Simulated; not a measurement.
# 3-layer 1T-NiS2 (AA) in a perpendicular field, part 2 of 3

Wanted: the out-of-plane response of the 3-layer 1T-NiS2 (AA). A positive field points along +c.

Plane-wave DFT, PBE-D3(BJ), built-in PAW (set soft_1); PAW set soft_1.

So far. Step 2 (Relaxing the slab): The lattice constant a goes from 3.350 to 3.350 Å.

## (3) Single point, field 0

A sawtooth potential applies the field, turning back in the middle of the vacuum. With the dipole correction the typed value is the field outside the slab. The induced dipole is small, so the SCF threshold is tight.

The cell differs from the one that the last finished run ended in (c 55.212 → 29.296 Å).

input.yaml

```yaml
crystal:
  lattice:
    - [3.3496289386, 0.0, 0.0]
    - [-1.6748144693, 2.9008637541, 0.0]
    - [0.0, 0.0, 29.2964329925]
  atoms:
    - { symbol: S, position: [0.6666666667, 0.3333333333, 0.3072046349] }
    - { symbol: Ni, position: [0.0, 0.0, 0.3474716942] }
    - { symbol: S, position: [0.3333333333, 0.6666666667, 0.3864702134] }
    - { symbol: S, position: [0.6666666667, 0.3333333333, 0.4604360753] }
    - { symbol: Ni, position: [0.0, 0.0, 0.5] }
    - { symbol: S, position: [0.3333333333, 0.6666666667, 0.5395639247] }
    - { symbol: S, position: [0.6666666667, 0.3333333333, 0.6135297866] }
    - { symbol: Ni, position: [0.0, 0.0, 0.6525283058] }
    - { symbol: S, position: [0.3333333333, 0.6666666667, 0.6927953651] }
kpoints:
  mp_grid: { grid: [18, 18, 1] }
  band_path:
    path: [[0, 0, 0], [0.5, 0, 0], [0.33333333, 0.33333333, 0], [0, 0, 0]]
    npoints: 16
hamiltonian:
  xc: pbe
  dispersion: d3bj
  pseudopotentials: { kind: paw, paw: { folder: soft_1 } }
scf:
  occupations: { method: fermi_dirac, width: 0.02585 }
  convergence: { dr2_threshold: 1.0e-10 }
efield:
  axis: 3
  dipole_correction: true
  ramp_position: 0.97
  ramp_width: 0.06
  amplitude: 0
output:
  dos: { projected: true, e_range: [-6, 5] }
  write_potential: true
  write_density: true
  volumetric_format: npy
  elf: true
```

On the command line:

```
$ dft run input.yaml --threads 4 --pin off --max-ram 8192MiB --backend cpu --events-out ev --progress --plain --runs-dir out
```

Numbers of over 12 decimals in the logs are rounded to 6 here.

The log of the run:

```text
[...]
Crystal: 9 atoms, lattice volume = 284.668 Å³
Basis set: ecut = 420 eV, 5617 PW (Γ)
Bands: 54, of which v1, the nominal top of the filled ones, is band 45 counted from 1 (44 counted from 0)
Symmetry: 6 space group operations
k-points: 37 of 324 (time reversal used)
[...]
SCF iter   1: F=—  HF=-22938.162307 eV  |F-HF|=—  |Δ(HF+E_count)|=         —  Δρ=6.16e-2  dr2=1.23e1  ethr=3.10e-3  p=0.000 e·Å  D=1.71e-13 V/Å  ΔV_dip=-0.00 eV  dr2_dipole=3.25e-7  V_vac-E_F(+/−)=6.78/6.78 eV  ⟨swp⟩=13.5  Hψ=11596  notcnv=0
efield: sawtooth ramp at fractional position 0.9700 (set: `efield.ramp_position`, or a place that a band, a saddle search or an elastic batch's reference lends), width 0.0600; the density the first Hamiltonian is built on has a dipole p = 0.000 e·Å; the dipole correction subtracts the counter field D = 1.71e-13 V/Å, which shifts the + side's vacuum level by -0.00 eV against the − side's; the planar-averaged density in the ramp window peaks in size at 1.3e-5 e/Å³
[...]
SCF iter   2: F=—  HF=-22936.650831 eV  |F-HF|=—  |Δ(HF+E_count)|=    1.51e0  Δρ=2.90e-2  dr2=2.07e0  ethr=3.10e-3  p=0.000 e·Å  D=1.42e-6 V/Å  ΔV_dip=-0.00 eV  dr2_dipole=1.35e-9  V_vac-E_F(+/−)=5.48/5.48 eV  ⟨swp⟩=3.6  Hψ=3831  notcnv=0  defer=102
[...]
SCF iter  14: F=-22936.575836 eV  HF=-22936.575836 eV  |F-HF|=1.46e-11  |Δ(HF+E_count)|=  5.09e-11  Δρ=6.94e-8  dr2=1.14e-11  ethr=1.00e-12  p=-0.000 e·Å  D=-8.45e-9 V/Å  ΔV_dip=0.00 eV  dr2_dipole=2.58e-13  V_vac-E_F(+/−)=5.53/5.53 eV  ⟨swp⟩=15.7  Hψ=7078  notcnv=0
SCF 1 converged in 14 iterations: F = -22936.575836 eV  dr2 = 1.14e-11
[...]
NSCF: frozen V_eff on 49 k-points
efield: sawtooth ramp at fractional position 0.9700 (kept from the solve that this one continues, or follows in the run), width 0.0600; the density the first Hamiltonian is built on has a dipole p = -0.000 e·Å; the dipole correction subtracts the counter field D = -8.45e-9 V/Å, which shifts the + side's vacuum level by +0.00 eV against the − side's; the planar-averaged density in the ramp window peaks in size at 1.8e-5 e/Å³
[...]
SCF converged after 14 iterations
Free energy (F): -22936.575836 eV
[...]
Internal energy: -22936.564942 eV  (E = F + TS)
E sigma→0 (E₀):  -22936.570389 eV
Entropy (-TS):   -0.010894 eV (-1.210 meV/atom)
Fermi energy:    2.090135 eV
Dipole field:    D = 0.000001 V/Å  (p = 0.000001 e·Å, saw-weighted, corrected)
Work function:   Φ+ = 5.5253 eV   Φ− = 5.5253 eV
Levels:          The Fermi level and band energies are counted from a zero that moves with the ramp; work functions are not
[...]
--- Band table (eV; the first three rows and the last of 37) ---
  k-point 0: bands = [... 41 lower, 1.6787, 1.6787, 2.0607, 3.0859, 3.1387, 3.1387, 3.5322, 3.5322, ... 5 higher]
  k-point 1: bands = [... 41 lower, 1.5360, 1.6590, 2.2278, 2.8301, 3.0986, 3.2516, 3.3708, 3.5095, ... 5 higher]
  k-point 2: bands = [... 41 lower, 1.3705, 1.5845, 2.1768, 2.5038, 3.0040, 3.0099, 3.2164, 3.4107, ... 5 higher]
  k-point 36: bands = [... 41 lower, 0.2757, 0.2757, 0.4690, 0.4690, 2.0146, 2.0146, 2.8061, 2.8061, ... 5 higher]
```

Run time: 21 s. Hardware: 4 threads of Intel Xeon Platinum 8488C (Sapphire Rapids), shared host; peak memory 1.1 GiB; 83 s of CPU time.

Reading the cycles: dr2 is the Hartree energy of the density residual (eV), the measure of convergence; HF is the Harris–Foulkes estimate of the energy, which meets the free energy F at convergence.

Numbers from this step:

```yaml
energy_at_zero_smearing: -22936.5704 eV
work_function_upper_face: 5.525 eV
dipole_along_the_normal: 8.88e-7 e·Å
```

Running mean over a fixed 2.8 Å (it still follows the layers) of the planar mean; the ramp of the sawtooth is left out. Electron's electrostatic potential energy less the Fermi level against z:

```
z (Å)  electron's electrostatic potential energy less the Fermi level (eV)
    4                                                                 5.53
    5                                                                 5.52
    6                                                                 5.49
    7                                                                 4.70
    8                                                                0.344
    9                                                                -3.89
   10                                                                -7.41
   11                                                                -5.63
   12                                                                -4.36
   13                                                                -4.31
   14                                                                -6.41
   15                                                                -7.31
   16                                                                -4.36
   17                                                                -4.30
   18                                                                -4.71
   19                                                                -7.47
   20                                                                -5.12
   21                                                                -1.13
   22                                                                 3.69
   23                                                                 5.43
   24                                                                 5.52
   25                                                                 5.53
   26                                                                 5.53
```

The density of states has structure finer than the step of the table below, so its rows give means over 0.25 eV, whole bins alone (the curve runs from -6 to 1.99 eV). Peaks (eV: height): -4.680: 20.3, -4.510: 15.5, -2.310: 38.9, -1.810: 14.6, -1.590: 16.2, 0.640: 15.6, 1.580: 27.4.

Density of states against energy, zero at the Fermi level; means over each step:

energy (eV), density of states (states/eV a cell) and a bar:
```
    -5.75        3.8 ####
    -5.50        4.5 #####
    -5.25        6.7 ########
    -5.00        5.7 #######
    -4.75       14.3 #####################
    -4.50       11.8 #################
    -4.25        8.1 ###########
    -4.00        6.7 ########
    -3.75        8.9 ############
    -3.50       11.1 ###############
    -3.25        8.8 ############
    -3.00        8.7 ############
    -2.75        6.9 #########
    -2.50       12.6 ##################
    -2.25       20.0 ##############################
    -2.00       13.0 ###################
    -1.75       10.1 ##############
    -1.50       10.0 ##############
    -1.25        7.0 #########
    -1.00        6.1 #######
    -0.75        4.1 ####
    -0.50        2.3 #
    -0.25        1.6 
     0.00        4.5 #####
     0.25        4.4 #####
     0.50        5.4 ######
     0.75        8.1 ###########
     1.00        6.6 ########
     1.25        7.4 #########
     1.50       11.2 ################
     1.75        1.7
```

Projected DOS per atom over height of the atomic layer and energy from the Fermi level. Layers: S Ni S S Ni S S Ni S from below.

Ten even steps from '_' (0.06 states/eV) to '@' (4.59 states/eV), each cell a mean:
```
__________________
....::--::--::....
......______......
::::::......::::::
______......______
______......______
__________________
..__..______..__..
..................
..::....::....::..
..++....==....++..
..@@....%%....@@..
__++____@@____++__
__--__..::..__--__
..--....==....--..
..--....--....--..
..::__......__::..
..--....::....--..
::==::::++::::==::
......______......
..__..______..__..
____..______..____
```
Columns: height of the atomic layer (Å) from 9 to 20.3 (not evenly spaced); rows upwards: energy from the Fermi level (eV) from -5.96 to 1.96.

The electronic bands at the labelled points (eV, zero at the Fermi level):

```
  point  band 42  band 43  band 44  band 45  band 46  band 47  band 48  band 49
      Γ    -0.41    -0.41    -0.03     1.00     1.05     1.05     1.44     1.44
halfway    -1.24    -1.05    -0.88    -0.30    -0.01     0.71     0.80     1.27
      M    -2.12    -2.11    -1.76    -1.11     0.45     0.63     1.01     1.26
halfway    -1.91    -1.78    -1.51    -1.34     0.12     0.51     0.69     0.94
      K    -1.81    -1.81    -1.62    -1.62    -0.08    -0.08     0.72     0.72
halfway    -1.33    -1.32    -0.93    -0.39     0.31     0.54     0.61     0.78
      Γ    -0.41    -0.41    -0.03     1.00     1.05     1.05     1.44     1.44
```

Valence density in the ca plane at fractional y = 0.000, with atoms of Ni within 0.2 Å of it. It is the smooth field of the valence electrons, not physical close to the nuclei.

Ten steps, logarithmic in the rise over the least value, from '0' (0 e/Å³) to '9' (48 e/Å³), each cell a mean:
```
00000000000000000000014785200000013786200000
00000000000000000000011342100000001343100000
00000000000000000000111111110000011111110000
00000000000000000000111001111000111101111000
00000000000000000001111001111000111001111000
00000000000000000000111111110000111111111000
00000000000000000000011221100000011221110000
00000000000000000000013664100000012564100000
00000000000000000000014896200000014897200000
```
Columns run along c (16.0 Å, from fractional 0.05 to 0.60 of the cell), rows up along a (3.3 Å). Atoms in or near the plane, at fractional coordinates: Ni at (0.35, 0.00), Ni at (0.50, 0.00).

Electrostatic potential energy in the ca plane at fractional y = 0.000, with atoms of Ni within 0.2 Å of it. With pseudopotentials it is smooth inside the atoms' cores, unlike the true potential.

Ten even steps from '0' (-20 eV) to '9' (8 eV), each cell a mean:
```
99999999999999999999860470389999860371179999
99999999999999999999873001688999874000588999
99999999999999999998777656778898777656778898
99999999999999999997667887667888667787667888
99999999999999999997667887667887667887656888
99999999999999999998777777777888777777777888
99999999999999999999875224788998876323688999
99999999999999999999861120489999872020378999
99999999999999999999850792279999860694179999
```
Columns run along c (16.0 Å, from fractional 0.05 to 0.60 of the cell; values clipped at the 3rd and 97th percentile), rows up along a (3.3 Å). Atoms in or near the plane, at fractional coordinates: Ni at (0.35, 0.00), Ni at (0.50, 0.00).

ELF in the ca plane at fractional y = 0.000, with atoms of Ni within 0.2 Å of it. It is the smooth field of the valence electrons, not physical close to the nuclei.

Values, 5 rows by 16 columns, each cell a mean:
```
0.00 0.00 0.00 0.00 0.00 0.00 0.05 0.19 0.42 0.27 0.12 0.11 0.26 0.44 0.19 0.05
0.00 0.00 0.00 0.00 0.00 0.04 0.34 0.60 0.28 0.44 0.39 0.38 0.46 0.27 0.56 0.22
0.00 0.00 0.00 0.00 0.00 0.08 0.53 0.73 0.37 0.56 0.51 0.50 0.58 0.35 0.69 0.33
0.00 0.00 0.00 0.00 0.00 0.02 0.23 0.48 0.24 0.35 0.30 0.29 0.36 0.23 0.44 0.16
0.00 0.00 0.00 0.00 0.00 0.00 0.03 0.15 0.57 0.33 0.09 0.08 0.30 0.59 0.15 0.04
```
Columns run along c (16.0 Å, from fractional 0.05 to 0.60 of the cell), rows up along a (3.3 Å). Atoms in or near the plane, at fractional coordinates: Ni at (0.35, 0.00), Ni at (0.50, 0.00).

The work function of the upper face is 5.53 eV.

## (4) Single point, field 0.1 V/Å

input.yaml, as its differences from that of step 3:

```diff
@@ -30,7 +30,6 @@
   dipole_correction: true
-  ramp_position: 0.97
-  ramp_width: 0.06
-  amplitude: 0
+  ramp_position: 0.9573
+  ramp_width: 0.0853
+  amplitude: 0.1
 output:
-  dos: { projected: true, e_range: [-6, 5] }
   write_potential: true
@@ -38,2 +37 @@
   volumetric_format: npy
-  elf: true
```

The log of the run:

```text
[...]
Crystal: 9 atoms, lattice volume = 284.668 Å³
Basis set: ecut = 420 eV, 5617 PW (Γ)
Bands: 54, of which v1, the nominal top of the filled ones, is band 45 counted from 1 (44 counted from 0)
Symmetry: 6 space group operations
k-points: 37 of 324 (time reversal used)
[...]
k-point 0: bands = [... 41 lower, 1.6785, 1.6785, 2.0605, 3.0856, 3.1384, 3.1384, 3.5319, 3.5319, ... 5 higher]
  k-point 1: bands = [... 41 lower, 1.5359, 1.6589, 2.2275, 2.8299, 3.0984, 3.2513, 3.3705, 3.5092, ... 5 higher]
  k-point 2: bands = [... 41 lower, 1.3702, 1.5843, 2.1766, 2.5036, 3.0038, 3.0096, 3.2162, 3.4104, ... 5 higher]
  k-point 36: bands = [... 41 lower, 0.2749, 0.2760, 0.4651, 0.4724, 2.0121, 2.0167, 2.8058, 2.8059, ... 5 higher]
[key lines of the parts left out:]
SCF converged after 14 iterations
Free energy (F): -22936.579425 eV
Fermi energy:    2.089870 eV
Dipole field:    D = 0.045630 V/Å  (p = 0.071785 e·Å, saw-weighted, corrected)
```

The job ended after 21 s (4 threads; peak memory 0.99 GiB; 80 s of CPU time).

The dipole is 0.0718 e·Å.

## (5) Single point, field -0.1 V/Å

input.yaml, as its differences from that of step 4:

```diff
@@ -32,3 +32,3 @@
   ramp_width: 0.0853
-  amplitude: 0.1
+  amplitude: -0.1
 output:
```

The log of the run:

```text
[...]
Crystal: 9 atoms, lattice volume = 284.668 Å³
Basis set: ecut = 420 eV, 5617 PW (Γ)
Bands: 54, of which v1, the nominal top of the filled ones, is band 45 counted from 1 (44 counted from 0)
Symmetry: 6 space group operations
k-points: 37 of 324 (time reversal used)
[...]
k-point 0: bands = [... 41 lower, 1.6784, 1.6784, 2.0603, 3.0854, 3.1383, 3.1383, 3.5318, 3.5318, ... 5 higher]
  k-point 1: bands = [... 41 lower, 1.5357, 1.6587, 2.2273, 2.8297, 3.0982, 3.2512, 3.3704, 3.5091, ... 5 higher]
  k-point 2: bands = [... 41 lower, 1.3700, 1.5841, 2.1764, 2.5034, 3.0036, 3.0095, 3.2160, 3.4103, ... 5 higher]
  k-point 36: bands = [... 41 lower, 0.2747, 0.2759, 0.4649, 0.4723, 2.0119, 2.0165, 2.8056, 2.8057, ... 5 higher]
[key lines of the parts left out:]
SCF converged after 14 iterations
Free energy (F): -22936.579425 eV
Fermi energy:    2.089711 eV
Dipole field:    D = -0.045630 V/Å  (p = -0.071784 e·Å, saw-weighted, corrected)
```

The job ended after 20 s (4 threads; peak memory 0.99 GiB; 79 s of CPU time).

The dipole is -0.0718 e·Å.

## (6) Atoms held, field 0.2 V/Å

input.yaml, as its differences from that of step 5:

```diff
@@ -32,3 +32,3 @@
   ramp_width: 0.0853
-  amplitude: -0.1
+  amplitude: 0.2
 output:
```

The log of the run:

```text
[...]
Crystal: 9 atoms, lattice volume = 284.668 Å³
Basis set: ecut = 420 eV, 5617 PW (Γ)
Bands: 54, of which v1, the nominal top of the filled ones, is band 45 counted from 1 (44 counted from 0)
Symmetry: 6 space group operations
k-points: 37 of 324 (time reversal used)
[...]
k-point 0: bands = [... 41 lower, 1.6779, 1.6779, 2.0595, 3.0847, 3.1375, 3.1375, 3.5309, 3.5309, ... 5 higher]
  k-point 1: bands = [... 41 lower, 1.5353, 1.6582, 2.2265, 2.8289, 3.0974, 3.2503, 3.3696, 3.5082, ... 5 higher]
  k-point 2: bands = [... 41 lower, 1.3692, 1.5836, 2.1756, 2.5027, 3.0028, 3.0086, 3.2154, 3.4095, ... 5 higher]
  k-point 36: bands = [... 41 lower, 0.2733, 0.2757, 0.4607, 0.4753, 2.0088, 2.0181, 2.8048, 2.8050, ... 5 higher]
[key lines of the parts left out:]
SCF converged after 16 iterations
Free energy (F): -22936.590195 eV
Fermi energy:    2.088915 eV
Dipole field:    D = 0.091275 V/Å  (p = 0.143591 e·Å, saw-weighted, corrected)
```

Wall time 22 s (4 threads); peak memory 0.99 GiB; 85 s of CPU time.

The dipole is 0.144 e·Å.

[end of part 2 of 3]

[Logs are printed without paths, hosts, clocks, repeated set-up lines and the standing remarks that a program may print on its own settings, such as how far it seeks lower states.]

[Hosts, paths, dates, database ids (printed as entryN), source tags and the programs' standing remarks are cut or masked in the printed files.]

[Maps of the electrostatic potential energy from the program leave out the sawtooth potential of an applied field or a dipole correction, so their vacuum need not be flat; planar profiles and work functions include it.]

[The density of states shown here was stored with 400 of the rows of the run's finer table, so its peaks can read low, often by over a quarter, or be missed, and its means over a window can be off by a tenth or more.]
